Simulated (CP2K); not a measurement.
# NEXAFS of chloride dihydrate from linear-response TDDFT, part 2 of 2

Where do the core excitations of chloride dihydrate lie (Cl L₂,₃ and O K edges), and which settings decide that?

CP2K 2026.2; core excitations of chloride dihydrate by linear-response TDDFT with core-valence separation.

So far. Step 2 (Geometry): The optimisation converged. Bond lengths (Å): O–H 0.971 to 1.014. Step 4 (GW2X correction, Cl L₂,₃ edge): The lowest line over the strength cut lies at 200.73 eV, against 197.51 eV (PBEh(45%), aug-pc-1).

## Step 5: O K edge, PBEh(45%), aug-pc-1

Level of this step: core excitations by linear-response TDDFT with core-valence separation, all-electron GAPW, PBEh(45%) (CP2K).

These atoms are excited: O2 (bonded to 2 H, gives 2 H bonds) and O3 (bonded to 2 H, gives 1 H bond, takes 1).

The input, run.inp:

```
&GLOBAL
  PROJECT mol
  RUN_TYPE ENERGY
  PRINT_LEVEL LOW
  PREFERRED_DIAG_LIBRARY SCALAPACK
&END GLOBAL
&FORCE_EVAL
  &DFT
    BASIS_SET_FILE_NAME EMSL_BASIS_SETS
    POTENTIAL_FILE_NAME POTENTIAL
    AUTO_BASIS RI_XAS MEDIUM
    CHARGE -1
    &MGRID
      CUTOFF 300
      REL_CUTOFF 50
      NGRIDS 5
    &END MGRID
    &QS
      METHOD GAPW
    &END QS
    &POISSON
      PERIODIC NONE
      PSOLVER WAVELET
    &END POISSON
    &SCF
      SCF_GUESS ATOMIC
      EPS_SCF 1.0E-07
      MAX_SCF 60
    &END SCF
    &XC
      &XC_FUNCTIONAL
        &HYB_GGA_XC_PBEH
          _BETA 0.45
        &END HYB_GGA_XC_PBEH
      &END XC_FUNCTIONAL
      &HF
        FRACTION 0.45
        &MEMORY
          MAX_MEMORY 4800
        &END MEMORY
      &END HF
    &END XC
    &XAS_TDP
      &DONOR_STATES
        DEFINE_EXCITED BY_INDEX
        ATOM_LIST 2 3
        STATE_TYPES 1s 1s
        N_SEARCH 7
        LOCALIZE
      &END DONOR_STATES
      TAMM_DANCOFF T
      N_EXCITED 24
      GRID O 150 200
      &KERNEL
        RI_REGION 3
        &XC_FUNCTIONAL
          &HYB_GGA_XC_PBEH
            _BETA 0.45
          &END HYB_GGA_XC_PBEH
        &END XC_FUNCTIONAL
        &EXACT_EXCHANGE
          FRACTION 0.45
        &END EXACT_EXCHANGE
      &END KERNEL
    &END XAS_TDP
    &LOCALIZE
    &END LOCALIZE
  &END DFT
  &SUBSYS
    &CELL
      ABC 12 12 12
      PERIODIC NONE
    &END CELL
    &TOPOLOGY
      &CENTER_COORDINATES
      &END CENTER_COORDINATES
    &END TOPOLOGY
    &COORD
      Cl   -1.456003   -0.900190   -1.274981
      O    -0.788757    0.627623    1.452938
      O     1.339913    0.162881   -0.677208
      H    -1.233381    0.113721    0.728241
      H     0.076879    0.774292    1.022484
      H     0.420456   -0.120568   -0.997941
      H     1.640892   -0.657759   -0.253532
    &END COORD
    &KIND Cl
      BASIS_SET aug-pc-1
      POTENTIAL ALL
    &END KIND
    &KIND O
      BASIS_SET aug-pc-1
      POTENTIAL ALL
    &END KIND
    &KIND H
      BASIS_SET aug-pc-1
      POTENTIAL ALL
    &END KIND
  &END SUBSYS
&END FORCE_EVAL
```

The run is started by

```sh
$ OMP_NUM_THREADS=2 cp2k.psmp -i run.inp -o run.out
```

Numbers of over 12 decimals in the logs are rounded to 6 here.

Log:

```text
 [... SCF ...]
 Total energy:                                              -612.868791
 [...]
  # Start of calculations for donor state of type 1s for atom   2 of kind O
    The following localized MO(s) have been associated with the donor state(s)
    based on the overlap with the components of a minimal STO basis:
                                             Spin   MO index     overlap(sum)
                                                1          3          0.99810
[...]
Mulliken population analysis retricted to the associated MO(s) yields:
                                                  Spin  MO index     charge
                                                     1         2      1.000
    Calculations done:
    First singlet XAS excitation energy (eV):                528.643181
  !===========================================================================!
  !     End of TDDFPT driven X-rays absorption spectroscopy calculations      !
  !===========================================================================!
 ENERGY| Total FORCE_EVAL ( QS ) energy [hartree]           -612.868791
```

Run time: 39 s. Hardware: 2 threads of Arm Neoverse V1, shared host; peak memory 1.1 GiB; 64 s of CPU time.

109 basis functions. The leading line of an atom is its first one with 35 % of the strongest within 2.5 eV of its lowest line over the strength cut. The first lines with a strength over 0.0015, states within 0.01 eV together:

| atom | energy (eV) | states | strength, one atom |
| --- | --- | --- | --- |
| O2 (bonded to 2 H, gives 2 H bonds) | 528.84 | 1 | 0.0027 |
|  | 529.92 | 1 | 0.0045 |
|  | 530.33 | 1 | 0.0045 |
|  | 531.13 | 1 | 0.0153 |
|  | 531.40 | 1 | 0.0105 |
|  | 531.88 | 1 | 0.0024 |
|  | 532.13 | 1 | 0.0251 |
| O3 (bonded to 2 H, gives 1 H bond, takes 1) | 528.64 | 1 | 0.0120 |
|  | 530.27 | 1 | 0.0055 |
|  | 530.49 | 1 | 0.0046 |
|  | 530.74 | 1 | 0.0070 |
|  | 531.10 | 1 | 0.0068 |
|  | 532.05 | 1 | 0.0018 |
|  | 532.34 | 1 | 0.0064 |

On this uncorrected scale the thresholds (GW2X ionisation energy less its shift, from the run below) lie at O2 527.5 and O3 528.0 eV; lines above them are discretised continuum.

Broadened with Gaussians of full width 0.5 eV, alike atoms added (oscillator strength per eV; rows of zeros left out):

| E (eV) | sum | O2 | O3 |
| --- | --- | --- | --- |
| 528.25 | 0.004 | 0.000 | 0.004 |
| 528.50 | 0.019 | 0.001 | 0.018 |
| 528.75 | 0.024 | 0.005 | 0.020 |
| 529.00 | 0.009 | 0.004 | 0.006 |
| 529.25 | 0.001 | 0.001 | 0.000 |
| 529.50 | 0.002 | 0.002 | 0.000 |
| 529.75 | 0.008 | 0.008 | 0.001 |
| 530.00 | 0.016 | 0.011 | 0.005 |
| 530.25 | 0.026 | 0.010 | 0.016 |
| 530.50 | 0.028 | 0.007 | 0.021 |
| 530.75 | 0.029 | 0.007 | 0.021 |
| 531.00 | 0.045 | 0.027 | 0.018 |
| 531.25 | 0.050 | 0.040 | 0.011 |
| 531.50 | 0.028 | 0.026 | 0.002 |
| 531.75 | 0.022 | 0.020 | 0.002 |
| 532.00 | 0.056 | 0.049 | 0.007 |
| 532.25 | 0.066 | 0.051 | 0.015 |
| 532.50 | 0.041 | 0.017 | 0.024 |
| 532.75 | 0.053 | 0.006 | 0.047 |
| 533.00 | 0.056 | 0.004 | 0.052 |
| 533.25 | 0.023 | 0.002 | 0.021 |
| 533.50 | 0.009 | 0.004 | 0.005 |
| 533.75 | 0.014 | 0.011 | 0.003 |
| 534.00 | 0.018 | 0.011 | 0.007 |
| 534.25 | 0.018 | 0.009 | 0.009 |
| 534.50 | 0.019 | 0.008 | 0.011 |
| 534.75 | 0.016 | 0.005 | 0.010 |
| 535.00 | 0.010 | 0.004 | 0.006 |
| 535.25 | 0.007 | 0.002 | 0.005 |
| 535.50 | 0.004 | 0.002 | 0.002 |
| 535.75 | 0.013 | 0.011 | 0.002 |
| 536.00 | 0.036 | 0.026 | 0.010 |
| 536.25 | 0.041 | 0.016 | 0.025 |
| 536.50 | 0.025 | 0.004 | 0.021 |
| 536.75 | 0.025 | 0.012 | 0.013 |

## Step 6: GW2X correction, O K edge

Changed: GW2X switched on. The orbitals of the earlier run with this functional and basis are copied in, so most of the SCF is skipped.

run.inp, as its differences from that of step 5:

```diff
@@ -25,3 +25,3 @@
     &SCF
-      SCF_GUESS ATOMIC
+      SCF_GUESS RESTART
       EPS_SCF 1.0E-07
@@ -64,2 +64,4 @@
       &END KERNEL
+      &GW2X
+      &END GW2X
     &END XAS_TDP
```

Log:

```text
 [... SCF ...]
 Total energy:                                              -612.868791
 [...]
  # Start of calculations for donor state of type 1s for atom   2 of kind O
    The following localized MO(s) have been associated with the donor state(s)
    based on the overlap with the components of a minimal STO basis:
                                             Spin   MO index     overlap(sum)
                                                1          3          0.99810
[...]
4                        0.000036
      Final GW2X shift for this donor MO (eV):   5.233103
    Calculations done:
    First singlet XAS excitation energy (eV):                533.876281
    Ionization potentials for XPS (GW2X):                    533.280183
  !===========================================================================!
  !     End of TDDFPT driven X-rays absorption spectroscopy calculations      !
  !===========================================================================!
 ENERGY| Total FORCE_EVAL ( QS ) energy [hartree]           -611.598484
```

Wall time 14 s (2 threads); peak memory 1.1 GiB; 22 s of CPU time.

The closing ENERGY line (-611.598 Ha) differs from the SCF total energy (-612.869 Ha); it is printed after the GW2X step and isn't used here.

Against PBEh(45%) in aug-pc-1, the leading lines move by +5.40 eV (O2, to 536.53) and +5.24 eV (O3, to 533.88).

| atom | GW2X shift (eV) | core ionisation energy (eV) | leading line (eV) | term value (eV) |
| --- | --- | --- | --- | --- |
| O2 | 5.41 | 532.89 | 536.53 | -3.64 |
| O3 | 5.23 | 533.28 | 533.88 | -0.60 |

## Step 7: Another basis, Cl L₂,₃ edge

Changed: basis from aug-pc-1 to pc-2.

The input, run.inp:

```
&GLOBAL
  PROJECT mol
  RUN_TYPE ENERGY
  PRINT_LEVEL LOW
  PREFERRED_DIAG_LIBRARY SCALAPACK
&END GLOBAL
&FORCE_EVAL
  &DFT
    BASIS_SET_FILE_NAME EMSL_BASIS_SETS
    POTENTIAL_FILE_NAME POTENTIAL
    AUTO_BASIS RI_XAS MEDIUM
    CHARGE -1
    &MGRID
      CUTOFF 300
      REL_CUTOFF 50
      NGRIDS 5
    &END MGRID
    &QS
      METHOD GAPW
    &END QS
    &POISSON
      PERIODIC NONE
      PSOLVER WAVELET
    &END POISSON
    &SCF
      SCF_GUESS ATOMIC
      EPS_SCF 1.0E-07
      MAX_SCF 60
    &END SCF
    &RELATIVISTIC
      METHOD ZORA
      ZORA_TYPE MP
      TRANSFORMATION ATOM
    &END RELATIVISTIC
    &XC
      &XC_FUNCTIONAL
        &HYB_GGA_XC_PBEH
          _BETA 0.45
        &END HYB_GGA_XC_PBEH
      &END XC_FUNCTIONAL
      &HF
        FRACTION 0.45
        &MEMORY
          MAX_MEMORY 4800
        &END MEMORY
      &END HF
    &END XC
    &XAS_TDP
      &DONOR_STATES
        DEFINE_EXCITED BY_INDEX
        ATOM_LIST 1
        STATE_TYPES 2p
        N_SEARCH 7
        LOCALIZE
      &END DONOR_STATES
      TAMM_DANCOFF T
      N_EXCITED 14
      EXCITATIONS RCS_SINGLET
      EXCITATIONS RCS_TRIPLET
      SOC
      GRID Cl 150 200
      &KERNEL
        RI_REGION 3
        &XC_FUNCTIONAL
          &HYB_GGA_XC_PBEH
            _BETA 0.45
          &END HYB_GGA_XC_PBEH
        &END XC_FUNCTIONAL
        &EXACT_EXCHANGE
          FRACTION 0.45
        &END EXACT_EXCHANGE
      &END KERNEL
    &END XAS_TDP
    &LOCALIZE
    &END LOCALIZE
  &END DFT
  &SUBSYS
    &CELL
      ABC 12 12 12
      PERIODIC NONE
    &END CELL
    &TOPOLOGY
      &CENTER_COORDINATES
      &END CENTER_COORDINATES
    &END TOPOLOGY
    &COORD
      Cl   -1.456003   -0.900190   -1.274981
      O    -0.788757    0.627623    1.452938
      O     1.339913    0.162881   -0.677208
      H    -1.233381    0.113721    0.728241
      H     0.076879    0.774292    1.022484
      H     0.420456   -0.120568   -0.997941
      H     1.640892   -0.657759   -0.253532
    &END COORD
    &KIND Cl
      BASIS_SET pc-2
      POTENTIAL ALL
    &END KIND
    &KIND O
      BASIS_SET pc-2
      POTENTIAL ALL
    &END KIND
    &KIND H
      BASIS_SET pc-2
      POTENTIAL ALL
    &END KIND
  &END SUBSYS
&END FORCE_EVAL
```

Log:

```text
 [... SCF ...]
 Total energy:                                              -615.098798
 [...]
  # Start of calculations for donor state of type 2p for atom   1 of kind Cl
    The following localized MO(s) have been associated with the donor state(s)
    based on the overlap with the components of a minimal STO basis:
                                             Spin   MO index     overlap(sum)
                                                1          5          1.55373
[...]
1         7      1.000
    Calculations done:
    First singlet XAS excitation energy (eV):                199.431994
    First triplet XAS excitation energy (eV):                199.372126
    First SOC XAS excitation energy (eV):                    198.847499
  !===========================================================================!
  !     End of TDDFPT driven X-rays absorption spectroscopy calculations      !
  !===========================================================================!
 ENERGY| Total FORCE_EVAL ( QS ) energy [hartree]           -615.098798
```

Run time: 42 s. Hardware: 2 threads; peak memory 1.3 GiB; 68 s of CPU time.

The lowest line over the strength cut lies at 198.89 eV, against 197.51 eV (PBEh(45%), aug-pc-1).

| atom | energy (eV) | states | strength, one atom |
| --- | --- | --- | --- |
| Cl1 (takes 2 H bonds) | 198.89 | 2 | 0.0020 |
|  | 198.93 | 1 | 0.0005 |
|  | 200.30 | 2 | 0.0030 |
|  | 200.33 | 1 | 0.0008 |

## Step 8: Another functional, O K edge

Changed: functional from PBEh(45%) to PBE.

run.inp, as its differences from that of step 5:

```diff
@@ -31,12 +31,5 @@
       &XC_FUNCTIONAL
-        &HYB_GGA_XC_PBEH
-          _BETA 0.45
-        &END HYB_GGA_XC_PBEH
+        &PBE
+        &END PBE
       &END XC_FUNCTIONAL
-      &HF
-        FRACTION 0.45
-        &MEMORY
-          MAX_MEMORY 4800
-        &END MEMORY
-      &END HF
     &END XC
@@ -56,9 +49,5 @@
         &XC_FUNCTIONAL
-          &HYB_GGA_XC_PBEH
-            _BETA 0.45
-          &END HYB_GGA_XC_PBEH
+          &PBE
+          &END PBE
         &END XC_FUNCTIONAL
-        &EXACT_EXCHANGE
-          FRACTION 0.45
-        &END EXACT_EXCHANGE
       &END KERNEL
```

Log:

```text
 [... SCF ...]
 Total energy:                                              -612.814998
 [...]
  # Start of calculations for donor state of type 1s for atom   2 of kind O
    The following localized MO(s) have been associated with the donor state(s)
    based on the overlap with the components of a minimal STO basis:
                                             Spin   MO index     overlap(sum)
                                                1          3          0.99771
[...]
Mulliken population analysis retricted to the associated MO(s) yields:
                                                  Spin  MO index     charge
                                                     1         2      1.000
    Calculations done:
    First singlet XAS excitation energy (eV):                508.578660
  !===========================================================================!
  !     End of TDDFPT driven X-rays absorption spectroscopy calculations      !
  !===========================================================================!
 ENERGY| Total FORCE_EVAL ( QS ) energy [hartree]           -612.814998
```

Run time: 30 s. Hardware: 2 threads; peak memory 0.88 GiB; 48 s of CPU time.

Against PBEh(45%) in aug-pc-1, the leading line moves by -17.49 eV, to 511.15 eV; the strength of O3's goes from 0.0120 to 0.0036, so the two may not be the same state. For O2 the rule picks another line of the list in the two runs, so no shift is given. The next line of O3 over the strength cut lies 0.20 eV higher, against 1.63.

## Step 9: Another basis, O K edge

Changed: basis from aug-pc-1 to pc-1.

run.inp, as its differences from that of step 5:

```diff
@@ -87,3 +87,3 @@
     &KIND Cl
-      BASIS_SET aug-pc-1
+      BASIS_SET pc-1
       POTENTIAL ALL
@@ -91,3 +91,3 @@
     &KIND O
-      BASIS_SET aug-pc-1
+      BASIS_SET pc-1
       POTENTIAL ALL
@@ -95,3 +95,3 @@
     &KIND H
-      BASIS_SET aug-pc-1
+      BASIS_SET pc-1
       POTENTIAL ALL
```

Log:

```text
 [... SCF ...]
 Total energy:                                              -612.844725
 [...]
  # Start of calculations for donor state of type 1s for atom   2 of kind O
    The following localized MO(s) have been associated with the donor state(s)
    based on the overlap with the components of a minimal STO basis:
                                             Spin   MO index     overlap(sum)
                                                1          3          0.99941
[...]
Mulliken population analysis retricted to the associated MO(s) yields:
                                                  Spin  MO index     charge
                                                     1         2      1.000
    Calculations done:
    First singlet XAS excitation energy (eV):                529.124893
  !===========================================================================!
  !     End of TDDFPT driven X-rays absorption spectroscopy calculations      !
  !===========================================================================!
 ENERGY| Total FORCE_EVAL ( QS ) energy [hartree]           -612.844725
```

Elapsed: 26 s, on 2 threads; peak memory 1 GiB.

Against PBEh(45%) in aug-pc-1, the leading line moves by +0.48 eV, to 529.12 eV; the strength of O3's goes from 0.0120 to 0.0240. For O2 the rule picks another line of the list in the two runs, so no shift is given. The next line of O3 over the strength cut lies 3.15 eV higher, against 1.63.

| atom | energy (eV) | states | strength, one atom |
| --- | --- | --- | --- |
| O2 (bonded to 2 H, gives 2 H bonds) | 529.81 | 1 | 0.0167 |
|  | 531.47 | 1 | 0.0355 |
|  | 532.20 | 1 | 0.0057 |
|  | 540.71 | 1 | 0.0108 |
| O3 (bonded to 2 H, gives 1 H bond, takes 1) | 529.12 | 1 | 0.0240 |
|  | 532.27 | 1 | 0.0288 |
|  | 533.11 | 1 | 0.0189 |
|  | 540.84 | 1 | 0.0132 |

## Step 10: The Cl L₂,₃ edge level by level

| level | exact exchange (%) | Cl1 (eV) |
| --- | --- | --- |
| PBEh(45%) | 45 | 197.5 |
| PBEh(45%) + GW2X | 45 | 200.8 |

First maxima of the broadened partial spectra.

## Step 11: The O K edge level by level

| level | exact exchange (%) | O2 (eV) | O3 (eV) |
| --- | --- | --- | --- |
| PBE | 0 | 511.50 | 511.15 |
| PBEh(45%) | 45 | 531.13* | 528.64 |
| PBEh(45%) + GW2X | 45 | 536.53* | 533.88 |

Leading lines; a star marks one with a weaker line over the strength cut below it.

## Step 12: Outcome

| Quantity | Value |
| --- | --- |
| O 1s ionisation energy, PBEh(45%) + GW2X | O2 532.89 and O3 533.28 eV |
| Cl L₂,₃ edge, leading lines, PBEh(45%) + GW2X | Cl1 200.73 eV |
| O K edge, leading lines, PBEh(45%) + GW2X | O2 536.53 eV and O3 533.88 eV |

In words: At PBEh(45%) + GW2X the leading lines run from O3 (bonded to 2 H, gives 1 H bond, takes 1) to O2 (bonded to 2 H, gives 2 H bonds) over 2.65 eV. Lines are vertical, at one geometry, with no vibrational structure. GW2X ionisation energies and lines can be off by 1 to 2 eV either way, and a good line position may hide errors that cancel. Rydberg lines, and the discretised continuum above threshold, depend on the basis and the box. This is one low-energy arrangement of the cluster, relaxed without a dispersion correction; others exist. The ion (charge -1) is isolated, with no counter-ion or solvent. In an isolated anion many lines lie above the ionisation threshold and are held only by the finite basis.

[Banner, clock and machine lines of the logs are left out without a mark of their own.]

[Logs are printed without paths, hosts, clocks, repeated set-up lines and the standing remarks that a program may print on its own settings, such as how far it seeks lower states.]

[Hosts, paths, dates, database ids (printed as entryN), source tags and the programs' standing remarks are cut or masked in the printed files.]
